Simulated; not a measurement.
# 2H-MoS2 on TaC(111): work function and capacitance

Wanted: Δφ, ε and EOT of 2H-MoS2 on TaC(111).

Program: an electronic-structure code. Level of theory: plane-wave DFT, PBE-D3(BJ), built-in PAW. Results are calculated unless marked as measured.

## (1) Set-up

The cell holds 7 atoms: 4 Ta and 3 C. Cell: a = 3.180 Å, b = 3.180 Å, c = 25.674 Å, α = 90.0°, β = 90.0°, γ = 120.0°. Vacuum lies along c.

## (2) The bare metal

The metal alone, strained to the film's lattice, gives the work function from which the change is counted. The dipole correction removes the false field that a one-sided slab makes across the periodic vacuum, so each face gets a flat vacuum level of its own.

input.yaml

```yaml
crystal:
  lattice:
    - [3.18, 0.0, 0.0]
    - [-1.59, 2.753960784, 0.0]
    - [0.0, 0.0, 25.6737859035]
  atoms:
    - { symbol: Ta, position: [0.66666667, 0.33333333, 0.350552117] }
    - { symbol: C, position: [0.0, 0.0, 0.400368078] }
    - { symbol: Ta, position: [0.33333333, 0.66666667, 0.450184039] }
    - { symbol: C, position: [0.66666667, 0.33333333, 0.5] }
    - { symbol: Ta, position: [0.0, 0.0, 0.549815961] }
    - { symbol: C, position: [0.33333333, 0.66666667, 0.599631922] }
    - { symbol: Ta, position: [0.66666667, 0.33333333, 0.649447883] }
kpoints:
  mp_grid: { grid: [12, 12, 1] }
hamiltonian:
  xc: pbe
  dispersion: d3bj
scf:
  occupations: { method: fermi_dirac, width: 0.1 }
  convergence: { dr2_threshold: 1.0e-09 }
efield:
  axis: 3
  dipole_correction: true
  ramp_position: 0.97
  ramp_width: 0.06
relax:
  f_tol: 0.01
  max_steps: 90
  constraints: [{ sites: [0, 1, 2] }]
output:
  write_potential: true
  write_density: true
  volumetric_format: npy
```

Started as:

```bash
$ dft run input.yaml --threads 4 --pin off --max-ram 8192MiB --backend cpu --events-out ev --progress --plain --runs-dir out
```

Numbers of over 12 decimals in the logs are rounded to 6 here.

What it wrote:

```text
Engine: dft, aarch64-unknown-linux-gnu
Pseudopotentials: kind: paw
Pseudopotential: Ta, paw, valence charge 13, recommended cutoff 420 eV (normal), Ta.paw
Pseudopotential: C, paw, valence charge 4, recommended cutoff 420 eV (normal), C.paw
Functional definition: PBE
  parameter kappa = 0.804
  parameter beta = 0.066725
  exchange = pbe_x(kappa = kappa, mu = beta*pi^2/3)
  correlation = pbe_c(beta = beta)
Crystal: 7 atoms, lattice volume = 224.841 Å³
Basis set: ecut = 420 eV, 4405 PW (Γ), exchange–correlation on 48×48×360 points (8 copies of the dense FFT grid, shifted against one another)
Bands: 39, of which v1, the nominal top of the filled ones, is band 32 counted from 1 (31 counted from 0)
Symmetry: 6 space group operations
k-points: 19 of 144 (time reversal used)
Non-local potential: Ta, projectors of the file, l = 0: 3, l = 1: 2, l = 2: 2, l = 3: 1
Non-local potential: C, projectors of the file, l = 0: 2, l = 1: 2, l = 2: 1
PAW form: soft (Blöchl's): semilocal exchange-correlation on the pseudo side does not see the compensation charge
PAW one-centre angular grid: Ta, 590 points (default); XC on 64 Gauss nodes
PAW one-centre angular grid: C, 110 points (default); XC on 64 Gauss nodes
Initial density: superposition of atomic densities (neutral atoms: chi_scale 0, normalization atom), corrected by the library's trained network
Initial wavefunctions: pseudopotential atomic-orbital guess
Functional: x = pbe(κ = 0.804, μ = 0.219515), c = pbe(β = 0.066725)
SCF iter   1: F=—  HF=-40485.705525 eV  |F-HF|=—  |Δ(HF+E_count)|=         —  Δρ=4.05e-3  dr2=1.32e-1  ethr=1.77e-3  p=0.000 e·Å  D=5.60e-14 V/Å  ΔV_dip=-0.00 eV  dr2_dipole=5.39e-6  V_vac-E_F(+/−)=5.29/5.29 eV  ⟨swp⟩=8.2  Hψ=3781  notcnv=0
efield: sawtooth ramp at fractional position 0.9700 (set: `efield.ramp_position`, or a place that a band, a saddle search or an elastic batch's reference lends), width 0.0600; the density the first Hamiltonian is built on has a dipole p = 0.000 e·Å; the dipole correction subtracts the counter field D = 5.60e-14 V/Å, which shifts the + side's vacuum level by -0.00 eV against the − side's; the planar-averaged density in the ramp window peaks in size at 1.6e-5 e/Å³
preconditioner: auto → LDOS  [metal: Δε(μ)=0.100 eV  Ē_g=7.054 eV  σ=0.100 eV  W_gap=0.24  n_scr=18 (ndim 8)  ℏωp=14.0 eV  f_vac=0.538  D(μ)=2.72/eV (n_scr^D=12)  β→1.0]
SCF iter   2: F=—  HF=-40485.688844 eV  |F-HF|=—  |Δ(HF+E_count)|=   1.67e-2  Δρ=3.01e-3  dr2=6.43e-2  ethr=2.07e-4  p=-0.000 e·Å  D=-1.70e-5 V/Å  ΔV_dip=0.00 eV  dr2_dipole=9.32e-6  V_vac-E_F(+/−)=4.76/4.76 eV  ⟨swp⟩=3.3  Hψ=1599  notcnv=0
SCF iter   3: F=—  HF=-40485.681520 eV  |F-HF|=—  |Δ(HF+E_count)|=   7.32e-3  Δρ=1.11e-3  dr2=1.23e-2  ethr=1.00e-4  p=-0.000 e·Å  D=-5.53e-6 V/Å  ΔV_dip=0.00 eV  dr2_dipole=2.87e-7  V_vac-E_F(+/−)=4.84/4.84 eV  ⟨swp⟩=2.0  Hψ=1138  notcnv=0
SCF iter   4: F=—  HF=-40485.680496 eV  |F-HF|=—  |Δ(HF+E_count)|=   1.02e-3  Δρ=4.37e-4  dr2=1.09e-3  ethr=1.92e-5  p=0.000 e·Å  D=1.79e-6 V/Å  ΔV_dip=-0.00 eV  dr2_dipole=2.92e-9  V_vac-E_F(+/−)=4.80/4.80 eV  ⟨swp⟩=2.2  Hψ=1010  notcnv=0
SCF iter   5: F=—  HF=-40485.680329 eV  |F-HF|=—  |Δ(HF+E_count)|=   1.66e-4  Δρ=2.33e-4  dr2=3.08e-4  ethr=1.70e-6  p=0.000 e·Å  D=2.40e-6 V/Å  ΔV_dip=-0.00 eV  dr2_dipole=1.26e-8  V_vac-E_F(+/−)=4.77/4.77 eV  ⟨swp⟩=3.1  Hψ=1263  notcnv=0
SCF iter   6: F=—  HF=-40485.680288 eV  |F-HF|=—  |Δ(HF+E_count)|=   4.13e-5  Δρ=6.93e-5  dr2=1.29e-5  ethr=4.81e-7  p=0.000 e·Å  D=1.77e-6 V/Å  ΔV_dip=-0.00 eV  dr2_dipole=1.09e-8  V_vac-E_F(+/−)=4.75/4.75 eV  ⟨swp⟩=2.1  Hψ=1054  notcnv=0
SCF iter   7: F=—  HF=-40485.680344 eV  |F-HF|=—  |Δ(HF+E_count)|=   5.60e-5  Δρ=3.10e-5  dr2=2.42e-6  ethr=2.01e-8  p=0.000 e·Å  D=6.22e-7 V/Å  ΔV_dip=-0.00 eV  dr2_dipole=2.92e-10  V_vac-E_F(+/−)=4.75/4.75 eV  ⟨swp⟩=2.7  Hψ=1313  notcnv=0
SCF iter   8: F=—  HF=-40485.680204 eV  |F-HF|=—  |Δ(HF+E_count)|=   1.40e-4  Δρ=1.44e-5  dr2=1.14e-6  ethr=3.78e-9  p=0.000 e·Å  D=1.50e-7 V/Å  ΔV_dip=-0.00 eV  dr2_dipole=1.04e-11  V_vac-E_F(+/−)=4.75/4.75 eV  ⟨swp⟩=2.8  Hψ=1251  notcnv=0
SCF iter   9: F=—  HF=-40485.680204 eV  |F-HF|=—  |Δ(HF+E_count)|=   4.26e-7  Δρ=4.29e-6  dr2=2.50e-8  ethr=1.79e-9  p=-0.000 e·Å  D=-3.12e-8 V/Å  ΔV_dip=0.00 eV  dr2_dipole=1.85e-11  V_vac-E_F(+/−)=4.75/4.75 eV  ⟨swp⟩=2.1  Hψ=1053  notcnv=0
SCF iter  10: F=—  HF=-40485.680204 eV  |F-HF|=—  |Δ(HF+E_count)|=   1.00e-7  Δρ=1.27e-6  dr2=6.98e-9  ethr=3.90e-11  p=-0.000 e·Å  D=-5.86e-9 V/Å  ΔV_dip=0.00 eV  dr2_dipole=4.39e-12  V_vac-E_F(+/−)=4.75/4.75 eV  ⟨swp⟩=3.1  Hψ=1415  notcnv=0
SCF iter  11: F=-40485.680204 eV  HF=-40485.680204 eV  |F-HF|=4.73e-10  |Δ(HF+E_count)|=   1.08e-8  Δρ=3.42e-7  dr2=3.89e-10  ethr=1.56e-12  p=0.000 e·Å  D=4.97e-9 V/Å  ΔV_dip=-0.00 eV  dr2_dipole=5.41e-13  V_vac-E_F(+/−)=4.75/4.75 eV  ⟨swp⟩=8.7  Hψ=5544  notcnv=0
SCF 1 converged in 11 iterations: F = -40485.680204 eV  dr2 = 3.89e-10
  greatest PAW one-centre occupation: 0.999 electrons in one spin orbital (limit 2), on the Ta atom at site 2 (counted from 0), in its partial waves of l = 0
relax step   1: F+E_penalty+E_count = -40485.68020423 eV  Δ(F+E_penalty+E_count) = +0.000e0 eV  max|allowed force component| = 1.924e0 eV/Å  Δτ_max = 0.0000 Å  (11 SCF iters, accepted)
Initial density: handed on by an earlier stage of this run
Initial wavefunctions: those handed on with the density
SCF iter   1: F=—  HF=-40485.819610 eV  |F-HF|=—  |Δ(HF+E_count)|=         —  Δρ=1.07e-2  dr2=2.06e0  ethr=3.10e-3  p=0.000 e·Å  D=1.63e-7 V/Å  ΔV_dip=-0.00 eV  dr2_dipole=3.01e-1  V_vac-E_F(+/−)=4.89/4.89 eV  ⟨swp⟩=6.3  Hψ=2191  notcnv=0
efield: sawtooth ramp at fractional position 0.9700 (set: `efield.ramp_position`, or a place that a band, a saddle search or an elastic batch's reference lends), width 0.0600; the density the first Hamiltonian is built on has a dipole p = 0.000 e·Å; the dipole correction subtracts the counter field D = 1.63e-7 V/Å, which shifts the + side's vacuum level by -0.00 eV against the − side's; the planar-averaged density in the ramp window peaks in size at 1.6e-6 e/Å³
preconditioner: auto → LDOS  [metal: Δε(μ)=0.098 eV  Ē_g=7.182 eV  σ=0.100 eV  W_gap=0.23  n_scr=18 (ndim 8)  ℏωp=14.0 eV  f_vac=0.547  D(μ)=3.00/eV (n_scr^D=12)  β→1.0]
SCF iter   2: F=—  HF=-40485.839870 eV  |F-HF|=—  |Δ(HF+E_count)|=   2.03e-2  Δρ=1.05e-2  dr2=1.59e0  ethr=3.10e-3  p=0.012 e·Å  D=9.56e-3 V/Å  ΔV_dip=-0.25 eV  dr2_dipole=5.31e-2  V_vac-E_F(+/−)=4.47/4.71 eV  ⟨swp⟩=3.3  Hψ=1370  notcnv=0
[...]
SCF iter   8: F=—  HF=-40485.828677 eV  |F-HF|=—  |Δ(HF+E_count)|=   1.45e-4  Δρ=1.34e-5  dr2=6.90e-7  ethr=4.83e-9  p=0.003 e·Å  D=2.46e-3 V/Å  ΔV_dip=-0.06 eV  dr2_dipole=5.09e-9  V_vac-E_F(+/−)=4.69/4.76 eV  ⟨swp⟩=2.8  Hψ=1410  notcnv=0
SCF iter   9: F=—  HF=-40485.828677 eV  |F-HF|=—  |Δ(HF+E_count)|=   4.79e-9  Δρ=3.42e-6  dr2=5.52e-8  ethr=1.08e-9  p=0.003 e·Å  D=2.48e-3 V/Å  ΔV_dip=-0.06 eV  dr2_dipole=4.84e-10  V_vac-E_F(+/−)=4.69/4.76 eV  ⟨swp⟩=2.1  Hψ=1059  notcnv=0
SCF iter  10: F=—  HF=-40485.828677 eV  |F-HF|=—  |Δ(HF+E_count)|=   2.62e-8  Δρ=1.58e-6  dr2=1.50e-8  ethr=8.63e-11  p=0.003 e·Å  D=2.50e-3 V/Å  ΔV_dip=-0.06 eV  dr2_dipole=7.83e-10  V_vac-E_F(+/−)=4.69/4.76 eV  ⟨swp⟩=2.5  Hψ=1163  notcnv=0
SCF iter  11: F=—  HF=-40485.828677 eV  |F-HF|=—  |Δ(HF+E_count)|=   6.08e-9  Δρ=6.18e-7  dr2=3.58e-9  ethr=2.34e-11  p=0.003 e·Å  D=2.50e-3 V/Å  ΔV_dip=-0.06 eV  dr2_dipole=3.80e-11  V_vac-E_F(+/−)=4.69/4.76 eV  ⟨swp⟩=2.4  Hψ=1053  notcnv=0
SCF iter  12: F=-40485.828677 eV  HF=-40485.828677 eV  |F-HF|=3.06e-10  |Δ(HF+E_count)|=  9.75e-10  Δρ=2.14e-7  dr2=2.07e-10  ethr=1.56e-12  p=0.003 e·Å  D=2.50e-3 V/Å  ΔV_dip=-0.06 eV  dr2_dipole=1.37e-12  V_vac-E_F(+/−)=4.69/4.76 eV  ⟨swp⟩=10.2  Hψ=5029  notcnv=0
SCF 3 converged in 12 iterations: F = -40485.828677 eV  dr2 = 2.07e-10
relax step   3: F+E_penalty+E_count = -40485.82867654 eV  Δ(F+E_penalty+E_count) = -1.485e-1 eV  max|allowed force component| = 3.045e-1 eV/Å  Δτ_max = 0.0845 Å  (12 SCF iters, accepted)
SCF iter   1: F=—  HF=-40485.833440 eV  |F-HF|=—  |Δ(HF+E_count)|=         —  Δρ=1.02e-3  dr2=5.82e-3  ethr=2.59e-4  p=0.003 e·Å  D=2.50e-3 V/Å  ΔV_dip=-0.06 eV  dr2_dipole=1.61e-4  V_vac-E_F(+/−)=4.69/4.75 eV  ⟨swp⟩=2.1  Hψ=1205  notcnv=0
efield: sawtooth ramp at fractional position 0.9700 (set: `efield.ramp_position`, or a place that a band, a saddle search or an elastic batch's reference lends), width 0.0600; the density the first Hamiltonian is built on has a dipole p = 0.003 e·Å; the dipole correction subtracts the counter field D = 2.50e-3 V/Å, which shifts the + side's vacuum level by -0.06 eV against the − side's; the planar-averaged density in the ramp window peaks in size at 4.7e-6 e/Å³
preconditioner: auto → LDOS  [metal: Δε(μ)=0.034 eV  Ē_g=7.069 eV  σ=0.100 eV  W_gap=0.09  n_scr=18 (ndim 8)  ℏωp=14.0 eV  f_vac=0.541  D(μ)=2.79/eV (n_scr^D=12)  β→1.0]
SCF iter   2: F=—  HF=-40485.833918 eV  |F-HF|=—  |Δ(HF+E_count)|=   4.78e-4  Δρ=1.17e-3  dr2=9.92e-3  ethr=9.10e-6  p=0.003 e·Å  D=2.60e-3 V/Å  ΔV_dip=-0.07 eV  dr2_dipole=1.57e-5  V_vac-E_F(+/−)=4.69/4.76 eV  ⟨swp⟩=3.2  Hψ=1391  notcnv=0
SCF iter   3: F=—  HF=-40485.832413 eV  |F-HF|=—  |Δ(HF+E_count)|=   1.50e-3  Δρ=2.84e-4  dr2=6.16e-4  ethr=9.10e-6  p=0.003 e·Å  D=2.79e-3 V/Å  ΔV_dip=-0.07 eV  dr2_dipole=2.94e-6  V_vac-E_F(+/−)=4.69/4.76 eV  ⟨swp⟩=2.3  Hψ=1087  notcnv=0
SCF iter   4: F=—  HF=-40485.832337 eV  |F-HF|=—  |Δ(HF+E_count)|=   7.59e-5  Δρ=4.60e-5  dr2=1.50e-5  ethr=9.63e-7  p=0.003 e·Å  D=2.73e-3 V/Å  ΔV_dip=-0.07 eV  dr2_dipole=4.41e-8  V_vac-E_F(+/−)=4.69/4.76 eV  ⟨swp⟩=2.4  Hψ=1104  notcnv=0
SCF iter   5: F=—  HF=-40485.832350 eV  |F-HF|=—  |Δ(HF+E_count)|=   1.24e-5  Δρ=1.86e-5  dr2=1.58e-6  ethr=2.35e-8  p=0.003 e·Å  D=2.72e-3 V/Å  ΔV_dip=-0.07 eV  dr2_dipole=3.16e-8  V_vac-E_F(+/−)=4.69/4.76 eV  ⟨swp⟩=2.7  Hψ=1310  notcnv=0
SCF iter   6: F=—  HF=-40485.832206 eV  |F-HF|=—  |Δ(HF+E_count)|=   1.44e-4  Δρ=6.34e-6  dr2=1.83e-7  ethr=2.46e-9  p=0.003 e·Å  D=2.72e-3 V/Å  ΔV_dip=-0.07 eV  dr2_dipole=1.03e-9  V_vac-E_F(+/−)=4.69/4.76 eV  ⟨swp⟩=2.6  Hψ=1181  notcnv=0
SCF iter   7: F=—  HF=-40485.832206 eV  |F-HF|=—  |Δ(HF+E_count)|=   5.14e-8  Δρ=2.07e-6  dr2=1.41e-8  ethr=2.86e-10  p=0.003 e·Å  D=2.73e-3 V/Å  ΔV_dip=-0.07 eV  dr2_dipole=1.61e-9  V_vac-E_F(+/−)=4.69/4.76 eV  ⟨swp⟩=2.1  Hψ=1068  notcnv=0
SCF iter   8: F=—  HF=-40485.832206 eV  |F-HF|=—  |Δ(HF+E_count)|=   2.10e-8  Δρ=9.86e-7  dr2=2.71e-9  ethr=2.21e-11  p=0.003 e·Å  D=2.73e-3 V/Å  ΔV_dip=-0.07 eV  dr2_dipole=3.47e-11  V_vac-E_F(+/−)=4.69/4.76 eV  ⟨swp⟩=2.6  Hψ=1283  notcnv=0
SCF iter   9: F=-40485.832206 eV  HF=-40485.832206 eV  |F-HF|=5.82e-10  |Δ(HF+E_count)|=   4.74e-9  Δρ=4.35e-7  dr2=9.42e-10  ethr=1.56e-12  p=0.003 e·Å  D=2.73e-3 V/Å  ΔV_dip=-0.07 eV  dr2_dipole=3.46e-11  V_vac-E_F(+/−)=4.69/4.76 eV  ⟨swp⟩=10.1  Hψ=5128  notcnv=0
SCF 4 converged in 9 iterations: F = -40485.832206 eV  dr2 = 9.42e-10
relax step   4: F+E_penalty+E_count = -40485.83220590 eV  Δ(F+E_penalty+E_count) = -3.529e-3 eV  max|allowed force component| = 4.251e-3 eV/Å  Δτ_max = 0.0144 Å  (9 SCF iters, accepted)
NSCF: frozen V_eff on 19 k-points
the search or the solves at the SCF's close seem to have found levels that the self-consistency loop had missed (the run counts 1). By its estimate they hold under 1e-12 electrons; where the run keeps them, the occupations were computed again with them
SCF converged after 9 iterations
Free energy (F): -40485.832206 eV
Harris-Foulkes:  -40485.832206 eV  (|F-HF|=5.82e-10)
Internal energy: -40485.738528 eV  (E = F + TS)
E sigma→0 (E₀):  -40485.785367 eV
Entropy (-TS):   -0.093678 eV (-13.383 meV/atom)
Fermi energy:    4.537571 eV
Dipole field:    D = 0.002719 V/Å  (p = 0.003379 e·Å, saw-weighted, corrected)
Work function:   Φ+ = 4.6903 eV   Φ− = 4.7601 eV
Levels:          The Fermi level and band energies are counted from a zero that moves with the ramp; work functions are not
--- Per-component energies (eV) ---
  E_band       = -1262.134722
  E_kinetic    = 1723.897174
  E_local      = -73889.324842  (includes V_loc(G=0)·N_el)
  E_nonlocal   = 135.682412
  E_hartree    = 36116.038482
  E_xc         = -1017.020626
  E_vxc        = -993.582894  (∫ρ·V_xc dr)
  E_paw        = -33882.853397  (= ΣΔE_a)
  E_vpaw       = -470.883340  (= ΣTr[D̂ρ^β])
  E_aug_tail   = 0.000647  (compensation charges beyond the density's cutoff)
  E_efield     = 0.000005  (sawtooth field / dipole correction)
  E_vefield    = 0.000251  (∫n·V_field dr)
  E_ewald      = 30330.382942
  E_disp       = -2.541324  (pairwise vdW)
  E_smearing   = -0.093678  (= −TS)
  E_closure    = -0.000000  (closes the sum)
  Σ components = -40485.832206   (vs F -40485.832206, Δ=0.00e0)
--- Forces (eV/Å), atoms counted from 1 ---
  atom   1  Ta    -0.00000000    -0.00000000     1.79674408
  atom   2  C      0.00000000     0.00000000    -0.99241148
  atom   3  Ta     0.00000000     0.00000000    -0.81089754
  atom   4  C      0.00000000    -0.00000000     0.00018232
  atom   5  Ta     0.00000000    -0.00000000    -0.00208097
  atom   6  C      0.00000000    -0.00000000     0.00420857
  atom   7  Ta     0.00000000     0.00000000     0.00425072
  max |Σ_I F_I| component: 4.30e-6 eV/Å
--- Band table (eV; the first three rows and the last of 19) ---
  k-point 0: bands = [... 28 lower, 3.2630, 3.7314, 3.7314, 3.8621, 4.0359, 4.9087, 4.9087, 5.5626, ... 3 higher]
  k-point 1: bands = [... 28 lower, 3.1885, 3.5377, 3.8255, 3.9479, 4.1737, 4.7459, 4.9485, 5.2231, ... 3 higher]
  k-point 2: bands = [... 28 lower, 2.6235, 3.4237, 3.5950, 4.1590, 4.5021, 4.7820, 5.2659, 5.3193, ... 3 higher]
  k-point 18: bands = [... 28 lower, 3.7008, 3.8751, 4.2202, 4.2354, 5.5477, 6.1689, 6.2384, 6.5389, ... 3 higher]
--- Relaxed structure (4 steps of the walk, 3 accepted, 0 SCFs on fresh bases) ---
  F+E_penalty+E_count = -40485.83220590 eV   max|allowed force component| = 4.251e-3 eV/Å
  atoms:
    - { symbol: Ta, position: [0.666667, 0.333333, 0.350552] }
    - { symbol: C, position: [5.211250928537754e-17, 5.286776313154905e-17, 0.400368] }
    - { symbol: Ta, position: [0.333333, 0.666667, 0.450184] }
    - { symbol: C, position: [0.666667, 0.333333, 0.500736] }
    - { symbol: Ta, position: [5.211250928537754e-17, 5.286776313154905e-17, 0.551739] }
    - { symbol: C, position: [0.333333, 0.666667, 0.602023] }
    - { symbol: Ta, position: [0.666667, 0.333333, 0.646296] }
```

It took 20 s on 4 threads of Arm Neoverse V1, shared host; peak memory 0.52 GiB; 76 s of CPU time.

The steps of the relaxation:

| step | energy less that of the first step (eV) | largest force component (eV/Å) |
| --- | --- | --- |
| 1 | 0.0000 | 1.9243 |
| 2 | 0.0023 | 2.0546 |
| 3 | -0.1485 | 0.3045 |
| 4 | -0.1520 | 0.0043 |

Relaxation step 2 was tried and not accepted.

The run keeps the 6 symmetry operations that it works with, so distortions that break them were not tested.

The atoms that moved most (Å):

| atom | dx | dy | dz | length |
| --- | --- | --- | --- | --- |
| Ta7 | 0.000 | 0.000 | -0.081 | 0.081 |
| C6 | 0.000 | 0.000 | 0.061 | 0.061 |
| Ta5 | 0.000 | 0.000 | 0.049 | 0.049 |
| C4 | 0.000 | 0.000 | 0.019 | 0.019 |

Final coordinates:

```cif
data_structure
_symmetry_space_group_name_H-M 'P 1'
_symmetry_Int_Tables_number 1
_cell_length_a 3.1800
_cell_length_b 3.1800
_cell_length_c 25.6738
_cell_angle_alpha 90.000
_cell_angle_beta 90.000
_cell_angle_gamma 120.000
_cell_volume 224.84
loop_
_atom_site_label
_atom_site_type_symbol
_atom_site_fract_x
_atom_site_fract_y
_atom_site_fract_z
_atom_site_occupancy
Ta1 Ta 0.66667 0.33333 0.35055 1
C2 C 0.00000 0.00000 0.40037 1
Ta3 Ta 0.33333 0.66667 0.45018 1
C4 C 0.66667 0.33333 0.50074 1
Ta5 Ta 0.00000 0.00000 0.55174 1
C6 C 0.33333 0.66667 0.60202 1
Ta7 Ta 0.66667 0.33333 0.64630 1
```

This step gave:

```yaml
energy_at_zero_smearing: -40485.7854 eV
work_function_upper_face: 4.690 eV
work_function_lower_face: 4.760 eV
dipole_along_the_normal: 0.003379 e·Å
step_between_the_vacuum_levels: -0.06981 eV
```

Running mean over 2.558 and then 6.263 Å of the planar mean; the ramp of the sawtooth is left out. The electron's electrostatic potential energy less the Fermi level by z:

| z (Å) | electron's electrostatic potential energy less the Fermi level (eV) |
| --- | --- |
| 3 | 4.74 |
| 4 | 4.58 |
| 5 | 3.59 |
| 6 | 1.55 |
| 7 | -1.02 |
| 8 | -3.69 |
| 9 | -6.37 |
| 10 | -8.92 |
| 11 | -10.9 |
| 12 | -11.8 |
| 13 | -12.1 |
| 14 | -11.8 |
| 15 | -10.5 |
| 16 | -8.20 |
| 17 | -5.60 |
| 18 | -2.91 |
| 19 | -0.124 |
| 20 | 2.39 |
| 21 | 4.08 |
| 22 | 4.62 |

The relaxation took 4 steps and lowered the energy by 0.15 eV; the largest force on the free atoms ends at 0.0043 eV/Å.

The work function of the upper face is 4.69 eV.

(Part 1 of 5 ends here.)

[Logs are printed without paths, hosts, clocks, repeated set-up lines and the standing remarks that a program may print on its own settings, such as how far it seeks lower states.]

[Hosts, paths, dates, database ids (printed as entryN), source tags and the programs' standing remarks are cut or masked in the printed files.]

[Maps of the electrostatic potential energy from the program leave out the sawtooth potential of an applied field or a dipole correction, so their vacuum need not be flat; planar profiles and work functions include it.]
